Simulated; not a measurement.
# CsSe4Cl (built on the sites of a database entry of CsClO4): cost and accuracy of phonon frequencies, part 2 of 4

Aim: how much do the phonons of CsSe4Cl (built on the sites of a database entry of CsClO4) hang on the functional and the potentials, and what does each cost?

DFT PBEsol, scalar-relativistic, plane waves, PAW (the session's first sound run).

So far. Step 4 (Relaxing to small forces for the phonons): The largest force component left is 0.42 meV/Å and the pressure is 0.002 GPa, within the tolerances set. The cell now holds 39.60 Å³/atom.

The structure was built from a prototype and need not be the compound's stable phase.

## Step 5: Phonons at this level, cutoff 420 eV, spin none

Phonons at the base level, against which the other rungs are read.

input.yaml reads:

```yaml
crystal:
  lattice:
    - [0.0, 4.9159953099, 4.9159953099]
    - [4.9159953099, 0.0, 4.9159953099]
    - [4.9159953099, 4.9159953099, 0.0]
  atoms:
    - { symbol: Cs, position: [0.5, 0.5, 0.5] }
    - { symbol: Cl, position: [0.0, 0.0, 0.0] }
    - { symbol: Se, position: [0.1512066273, 0.1512066273, 0.1512066273] }
    - { symbol: Se, position: [0.5463801182, 0.1512066273, 0.1512066273] }
    - { symbol: Se, position: [0.1512066273, 0.1512066273, 0.5463801182] }
    - { symbol: Se, position: [0.1512066273, 0.5463801182, 0.1512066273] }
kpoints:
  mp_grid: { grid: [6, 6, 6] }
hamiltonian:
  xc: pbesol
scf:
  occupations: { method: methfessel_paxton, width: 0.2 }
output:
  eigenvalues: true
phonons:
  method: dfpt
```

On the command line:

```console
dft run input.yaml --threads 8 --pin off --max-ram 14336MiB --backend cpu --events-out ev --progress --plain --runs-dir out
```

Numbers of over 12 decimals in the logs are rounded to 6 here.

The program printed:

```text
[...]
Crystal: 6 atoms, lattice volume = 237.610 Å³
Basis set: ecut = 420 eV, 4645 PW (Γ), exchange–correlation on 96×96×96 points (8 copies of the dense FFT grid, shifted against one another)
Bands: 48, of which v1, the nominal top of the filled ones, is band 40 counted from 1 (39 counted from 0)
Symmetry: 24 space group operations
k-points: 68 of 216 (irreducible under 2 space group operations, time reversal used)
[...]
SCF iter   1: F=—  HF=-28342.950441 eV  |F-HF|=—  |Δ(HF+E_count)|=         —  Δρ=2.78e-3  dr2=2.32e-2  ethr=1.77e-3  ⟨swp⟩=7.3  Hψ=12832  notcnv=0
[...]
SCF iter  10: F=-28342.950615 eV  HF=-28342.950615 eV  |F-HF|=2.18e-11  |Δ(HF+E_count)|=  7.28e-11  S|Δr|=    0.00e0  Δρ=5.42e-8  dr2=9.33e-12  ethr=1.00e-12  ⟨swp⟩=9.8  Hψ=19502  notcnv=0
SCF 1 converged in 10 iterations: F = -28342.950615 eV  dr2 = 9.33e-12
[...]
DFPT response loops at Γ: preconditioner auto → none (partly filled bands, converged f_vac=0.263); β = 0.50; Broyden in place of MSR1
SCF converged after 10 iterations
[...]
Free energy (F): -28342.950615 eV
[...]
Internal energy: -28342.934769 eV  (E = F + TS)
E sigma→0 (E₀):  -28342.946654 eV
Entropy (-TS):   -0.015846 eV (-2.641 meV/atom)
Fermi energy:    3.989491 eV
[...]
--- Band table (eV; the first three rows and the last of 68) ---
  k-point 0: bands = [... 36 lower, 1.7061, 1.7061, 4.2334, 4.2334, 4.2334, 5.0009, 5.0009, 5.0009, ... 4 higher]
  k-point 1: bands = [... 36 lower, 1.6140, 1.6140, 4.0577, 4.0577, 4.2366, 4.9679, 5.1499, 5.1499, ... 4 higher]
  k-point 2: bands = [... 36 lower, 1.4354, 1.4354, 3.8148, 3.8148, 4.2431, 4.9292, 5.3454, 5.3454, ... 4 higher]
  k-point 67: bands = [... 36 lower, 1.3601, 1.3601, 3.7184, 3.7184, 4.2463, 4.9164, 5.4205, 5.4205, ... 4 higher]
--- Phonons (Γ-DFPT): 3 representative perturbations + reference, on 68 of 216 k-points (Σ response iterations 10) ---
  k mesh reduced under 2 symmetry operations, with k and −k counted as one. Each operation leaves every solved perturbation unchanged. A smaller set is not used because it would not reduce the number of displacements times k-points to solve
  ASR residual: 9.213e-5 → 0.000e0 eV/Å²; symmetrization residual: 3.722e-6 eV/Å²
  ASR residual per site (eV/Å²): 9.21e-5 2.84e-5 3.75e-5 3.75e-5 3.75e-5 3.75e-5
  Γ frequencies (cm⁻¹): -128.99 -128.99 -128.99 -110.69 -110.69 0.00 0.00 0.00 30.01 30.01 30.01 44.14 44.14 44.14 149.21 149.21 149.21 229.63
  non-analytic LO–TO correction: not included (Born effective charges unavailable; polar crystals: no LO–TO splitting at Γ)
```

It took 47 s on 8 threads of Arm Neoverse V2, shared host; peak memory 3 GiB.

The column dr2 measures how far the density is from self-consistency, as an energy; F and HF (Harris–Foulkes) agree once it is small.

Numbers from this step:

```yaml
sum_rule_residual_before_enforcement: 9.21e-5 eV/Å²
point_group: -43m
highest_optical_mode_at_the_zone_centre_no_lo_to_term: 229.6 cm⁻¹
lowest_optical_zone_centre_mode: -129.0 cm⁻¹
```

Patterns of degenerate modes are one choice out of their space. The modes at Γ (shares of kinetic energy by element, %) (negative means imaginary):

```
mode  frequency (cm⁻¹)  symmetry  Cs %  Cl %  Se %
   1            -129.0        T2     1     1    99
   2            -129.0        T2     1     1    99
   3            -129.0        T2     1     1    99
   4            -110.7         E     0     0   100
   5            -110.7         E     0     0   100
   6               0.0  acoustic    27     7    65
   7               0.0  acoustic    27     7    65
   8               0.0  acoustic    27     7    65
   9              30.0        T2    72     3    25
  10              30.0        T2    72     3    25
  11              30.0        T2    72     3    25
  12              44.1        T1     0     0   100
  13              44.1        T1     0     0   100
  14              44.1        T1     0     0   100
  15             149.2        T2     0    89    11
  16             149.2        T2     0    89    11
  17             149.2        T2     0    89    11
  18             229.6        A1     0     0   100
```

Displacements in mode 2 (-129.0 cm⁻¹), the largest set to 1:
```
Cs1  0.16  0.02  0.00
Cl2 -0.33 -0.03  0.01
Se3  0.03  0.88  1.00
Se4 -0.09 -0.94 -0.82
Se5  0.08  0.94 -1.00
Se6 -0.14 -0.89  0.83
```

Displacements in mode 18 (229.6 cm⁻¹), the largest set to 1:
```
Cs1  0.00  0.00  0.00
Cl2  0.00  0.00  0.00
Se3 -1.00 -1.00 -1.00
Se4 -1.00  1.00  1.00
Se5  1.00  1.00 -1.00
Se6  1.00 -1.00  1.00
```

Acoustic zeros apart, the lowest mode solved is imaginary, 129.0i cm⁻¹, so the energy falls along it.

## Step 6: Relaxation at the next level, cutoff 420 eV, spin none

LDA is the simplest rung. It overbinds, so a smaller cell is to be expected. The cell is relaxed at this level first, starting from the base cell; the level goes from PBEsol, PAW to LDA, PAW.

This step: DFT LDA, scalar-relativistic, plane waves, PAW.

Edit input.yaml of step 5 so:

```diff
@@ -15,3 +15,3 @@
 hamiltonian:
-  xc: pbesol
+  xc: lda
 scf:
@@ -19,4 +19,9 @@
 output:
+  forces: true
+  stress: true
   eigenvalues: true
-phonons:
-  method: dfpt
+relax:
+  adjacent_minimum: "off"
+  f_tol: 0.001
+  max_steps: 60
+  cell: { stress_tol: 0.01 }
```

The program printed:

```text
[...]
Crystal: 6 atoms, lattice volume = 237.610 Å³
Basis set: ecut = 420 eV, 4645 PW (Γ)
Bands: 48, of which v1, the nominal top of the filled ones, is band 40 counted from 1 (39 counted from 0)
Symmetry: 24 space group operations
[...]
k-points: 16 of 216 (time reversal used)
[...]
cell:  # Å, volume = 227.1087 Å³
    - [0, 4.842481, 4.842481]
    - [4.842481, 0, 4.842481]
    - [4.842481, 4.842481, 0]
  atoms:
    - { symbol: Cs, position: [0.500000, 0.500000, 0.500000] }
    - { symbol: Cl, position: [-3.896309327635745e-19, 0, 0] }
    - { symbol: Se, position: [0.150289, 0.150289, 0.150289] }
    - { symbol: Se, position: [0.549132, 0.150289, 0.150289] }
    - { symbol: Se, position: [0.150289, 0.150289, 0.549132] }
    - { symbol: Se, position: [0.150289, 0.549132, 0.150289] }
[key lines of the parts left out:]
SCF converged after 7 iterations
Free energy (F): -28081.340758 eV
Fermi energy:    4.196536 eV
P = ⅓ Tr σ = -0.0067 GPa (-0.067 kbar)
```

It took 9.3 s on 8 threads; peak memory 0.85 GiB; 67 s of CPU time.

Relaxation path:

```
step  energy less that of the first step (eV)  largest force component (eV/Å)  pressure (GPa)  volume (Å³)
   1                                   0.0000                          0.0014           -0.94       237.61
   2                                  -0.0264                          0.0844           -0.22       230.71
   3                                  -0.0317                          0.0596            0.05       225.70
   4                                  -0.0335                          0.0003           -0.01       227.11
  5*                                  -0.0326                          0.0003           -0.01       227.11
```

Relaxation steps marked * repeat the geometry before them on a plane-wave basis chosen anew for their cell, so energy and pressure can jump there.

The run keeps the 24 symmetry operations that it works with, so distortions that break them were not tested.

```
conventional cell, symmetrised  before  after  change
                         a (Å)   9.832  9.685  -1.5 %
                         b (Å)   9.832  9.685  -1.5 %
                         c (Å)   9.832  9.685  -1.5 %
              volume (Å³/atom)   39.60  37.85  -4.4 %
```

The atoms that moved most (Å, as changes of fractional coordinates times the final cell):

```
atom      dx      dy      dz  length
 Se3  -0.009  -0.009  -0.009   0.015
 Se4  -0.009   0.009   0.009   0.015
 Se5   0.009   0.009  -0.009   0.015
 Se6   0.009  -0.009   0.009   0.015
```

The relaxed structure:

```xyz
6
Lattice="0.0000 4.8425 4.8425 4.8425 0.0000 4.8425 4.8425 4.8425 0.0000" Properties=species:S:1:pos:R:3 pbc="T T T"
Cs    4.8425    4.8425    4.8425
Cl    0.0000    0.0000    0.0000
Se    1.4555    1.4555    1.4555
Se    1.4555    3.3869    3.3869
Se    3.3869    3.3869    1.4555
Se    3.3869    1.4555    3.3869
```

This step gave:

* pressure: -0.006667 GPa
* volume per atom: 37.85 Å³

The volume is 37.85 Å³/atom, -4.4 % against the base level.

The cell shrank by 4.4 % in volume. From the first step to the last the energy fell by 0.033 eV, across changes of basis, and the largest move was 0.015 Å (Se3 and 3 other atoms alike).

## Step 7: Phonons at this level, cutoff 420 eV, spin none (run 2)

Phonons at this level's own cell.

input.yaml reads:

```yaml
crystal:
  lattice:
    - [0.0, 4.8424808725, 4.8424808725]
    - [4.8424808725, 0.0, 4.8424808725]
    - [4.8424808725, 4.8424808725, 0.0]
  atoms:
    - { symbol: Cs, position: [0.5, 0.5, 0.5] }
    - { symbol: Cl, position: [0.0, 0.0, 0.0] }
    - { symbol: Se, position: [0.1502894414, 0.1502894414, 0.1502894414] }
    - { symbol: Se, position: [0.5491316758, 0.1502894414, 0.1502894414] }
    - { symbol: Se, position: [0.1502894414, 0.1502894414, 0.5491316758] }
    - { symbol: Se, position: [0.1502894414, 0.5491316758, 0.1502894414] }
kpoints:
  mp_grid: { grid: [6, 6, 6] }
hamiltonian:
  xc: lda
scf:
  occupations: { method: methfessel_paxton, width: 0.2 }
output:
  eigenvalues: true
phonons:
  method: dfpt
```

The program printed:

```text
[...]
Crystal: 6 atoms, lattice volume = 227.109 Å³
Basis set: ecut = 420 eV, 4477 PW (Γ), exchange–correlation on 96×96×96 points (8 copies of the dense FFT grid, shifted against one another)
Bands: 48, of which v1, the nominal top of the filled ones, is band 40 counted from 1 (39 counted from 0)
Symmetry: 24 space group operations
k-points: 68 of 216 (irreducible under 2 space group operations, time reversal used)
[...]
k-point 1: bands = [... 36 lower, 1.8380, 1.8380, 4.2667, 4.2667, 4.4776, 5.1845, 5.3922, 5.3922, ... 4 higher]
  k-point 2: bands = [... 36 lower, 1.6302, 1.6302, 3.9917, 3.9917, 4.4853, 5.1636, 5.6134, 5.6134, ... 4 higher]
  k-point 67: bands = [... 36 lower, 1.5359, 1.5359, 3.8837, 3.8837, 4.4891, 5.1640, 5.6974, 5.6974, ... 4 higher]
[...]
ASR residual: 4.929e-5 → 0.000e0 eV/Å²; symmetrization residual: 7.856e-6 eV/Å²
  ASR residual per site (eV/Å²): 3.34e-5 3.19e-5 4.93e-5 4.93e-5 4.93e-5 4.93e-5
[...]
[key lines of the parts left out:]
SCF converged after 10 iterations
Free energy (F): -28081.340761 eV
Fermi energy:    4.196536 eV
```

It took 44 s on 8 threads; peak memory 2.8 GiB.

The highest optical mode at the zone centre (no LO-TO term) is 236.2 cm⁻¹, +6.6 cm⁻¹ against the base run, at a volume -4.4 % from the base. Acoustic zeros apart, the lowest mode solved is imaginary, 121.3i cm⁻¹, so the energy falls along it.

## Step 8: Relaxation at the next level, cutoff 420 eV, spin none (run 2)

PBE is the common GGA; it tends to give cells a little large. The cell is relaxed at this level first, starting from the base cell; the level goes from PBEsol, PAW to PBE, PAW.

This step: DFT PBE, scalar-relativistic, plane waves, PAW.

input.yaml reads:

```yaml
crystal:
  lattice:
    - [0.0, 4.9159953099, 4.9159953099]
    - [4.9159953099, 0.0, 4.9159953099]
    - [4.9159953099, 4.9159953099, 0.0]
  atoms:
    - { symbol: Cs, position: [0.5, 0.5, 0.5] }
    - { symbol: Cl, position: [0.0, 0.0, 0.0] }
    - { symbol: Se, position: [0.1512066273, 0.1512066273, 0.1512066273] }
    - { symbol: Se, position: [0.5463801182, 0.1512066273, 0.1512066273] }
    - { symbol: Se, position: [0.1512066273, 0.1512066273, 0.5463801182] }
    - { symbol: Se, position: [0.1512066273, 0.5463801182, 0.1512066273] }
kpoints:
  mp_grid: { grid: [6, 6, 6] }
hamiltonian:
  xc: pbe
scf:
  occupations: { method: methfessel_paxton, width: 0.2 }
output:
  forces: true
  stress: true
  eigenvalues: true
relax:
  adjacent_minimum: "off"
  f_tol: 0.001
  max_steps: 60
  cell: { stress_tol: 0.01 }
```

The program printed:

```text
[...]
Crystal: 6 atoms, lattice volume = 237.610 Å³
Basis set: ecut = 420 eV, 4645 PW (Γ), exchange–correlation on 96×96×96 points (8 copies of the dense FFT grid, shifted against one another)
Bands: 48, of which v1, the nominal top of the filled ones, is band 40 counted from 1 (39 counted from 0)
Symmetry: 24 space group operations
[...]
cell:  # Å, volume = 255.5014 Å³
    - [0, 5.036410, 5.036410]
    - [5.036410, 0, 5.036410]
    - [5.036410, 5.036410, 0]
  atoms:
    - { symbol: Cs, position: [0.5, 0.5, 0.5] }
    - { symbol: Cl, position: [0, 0, 0] }
    - { symbol: Se, position: [0.152388, 0.152388, 0.152388] }
    - { symbol: Se, position: [0.542837, 0.152388, 0.152388] }
    - { symbol: Se, position: [0.152388, 0.152388, 0.542837] }
    - { symbol: Se, position: [0.152388, 0.542837, 0.152388] }
[key lines of the parts left out:]
SCF converged after 10 iterations
Free energy (F): -28626.229875 eV
Fermi energy:    3.461477 eV
P = ⅓ Tr σ = -0.0045 GPa (-0.045 kbar)
```

Run time: 10 s. Hardware: 8 threads; peak memory 0.91 GiB.

Relaxation path:

```
step  energy less that of the first step (eV)  largest force component (eV/Å)  pressure (GPa)  volume (Å³)
   1                                   0.0000                          0.0548            1.46       237.61
   2                                  -0.0539                          0.1326            0.25       248.49
   3                                  -0.0702                          0.0480            0.04       256.11
   4                                  -0.0713                          0.0000            0.00       255.50
  5*                                  -0.0717                          0.0001            0.00       255.50
```

Relaxation steps marked * repeat the geometry before them on a plane-wave basis chosen anew for their cell, so energy and pressure can jump there.

Forces are held to the 24 operations that the run works with; a distortion that breaks them can't arise in this run.

```
conventional cell, symmetrised  before   after  change
                         a (Å)   9.832  10.073  +2.4 %
                         b (Å)   9.832  10.073  +2.4 %
                         c (Å)   9.832  10.073  +2.4 %
              volume (Å³/atom)   39.60   42.58  +7.5 %
```

The atoms that moved most (Å, as changes of fractional coordinates times the final cell):

```
atom      dx      dy      dz  length
 Se4   0.012  -0.012  -0.012   0.021
 Se5  -0.012  -0.012   0.012   0.021
 Se6  -0.012   0.012  -0.012   0.021
 Se3   0.012   0.012   0.012   0.021
```

The volume is 42.58 Å³/atom, +7.5 % against the base level.

## Step 9: Phonons at this level, cutoff 420 eV, spin none (run 3)

Phonons at this level's own cell.

input.yaml reads:

```yaml
crystal:
  lattice:
    - [0.0, 5.0364103095, 5.0364103095]
    - [5.0364103095, 0.0, 5.0364103095]
    - [5.0364103095, 5.0364103095, 0.0]
  atoms:
    - { symbol: Cs, position: [0.5, 0.5, 0.5] }
    - { symbol: Cl, position: [0.0, 0.0, 0.0] }
    - { symbol: Se, position: [0.1523876786, 0.1523876786, 0.1523876786] }
    - { symbol: Se, position: [0.5428369642, 0.1523876786, 0.1523876786] }
    - { symbol: Se, position: [0.1523876786, 0.1523876786, 0.5428369642] }
    - { symbol: Se, position: [0.1523876786, 0.5428369642, 0.1523876786] }
kpoints:
  mp_grid: { grid: [6, 6, 6] }
hamiltonian:
  xc: pbe
scf:
  occupations: { method: methfessel_paxton, width: 0.2 }
output:
  eigenvalues: true
phonons:
  method: dfpt
```

The program printed:

```text
[...]
Crystal: 6 atoms, lattice volume = 255.501 Å³
Basis set: ecut = 420 eV, 5029 PW (Γ), exchange–correlation on 96×96×96 points (8 copies of the dense FFT grid, shifted against one another)
Bands: 48, of which v1, the nominal top of the filled ones, is band 40 counted from 1 (39 counted from 0)
Symmetry: 24 space group operations
k-points: 68 of 216 (irreducible under 2 space group operations, time reversal used)
[...]
k-point 1: bands = [... 36 lower, 1.1126, 1.1126, 3.5238, 3.5238, 3.6616, 4.3760, 4.5430, 4.5430, ... 4 higher]
  k-point 2: bands = [... 36 lower, 0.9816, 0.9816, 3.3263, 3.3263, 3.6667, 4.3001, 4.7021, 4.7021, ... 4 higher]
  k-point 67: bands = [... 36 lower, 0.9352, 0.9352, 3.2463, 3.2463, 3.6692, 4.2691, 4.7645, 4.7645, ... 4 higher]
[...]
ASR residual: 7.537e-5 → 0.000e0 eV/Å²; symmetrization residual: 8.782e-6 eV/Å²
  ASR residual per site (eV/Å²): 3.21e-5 7.54e-5 3.73e-5 3.73e-5 3.73e-5 3.73e-5
[...]
[key lines of the parts left out:]
SCF converged after 11 iterations
Free energy (F): -28626.229875 eV
Fermi energy:    3.461477 eV
```

It took 48 s on 8 threads; peak memory 3.2 GiB.

The highest optical mode at the zone centre (no LO-TO term) is 217.0 cm⁻¹, -12.6 cm⁻¹ against the base run, at a volume +7.5 % from the base. Acoustic zeros apart, the lowest mode solved is imaginary, 137.2i cm⁻¹, so the energy falls along it.

[end of part 2 of 4]

[Logs are printed without paths, hosts, clocks, repeated set-up lines and the standing remarks that a program may print on its own settings, such as how far it seeks lower states.]

[Hosts, paths, dates, database ids (printed as entryN), source tags and the programs' standing remarks are cut or masked in the printed files.]
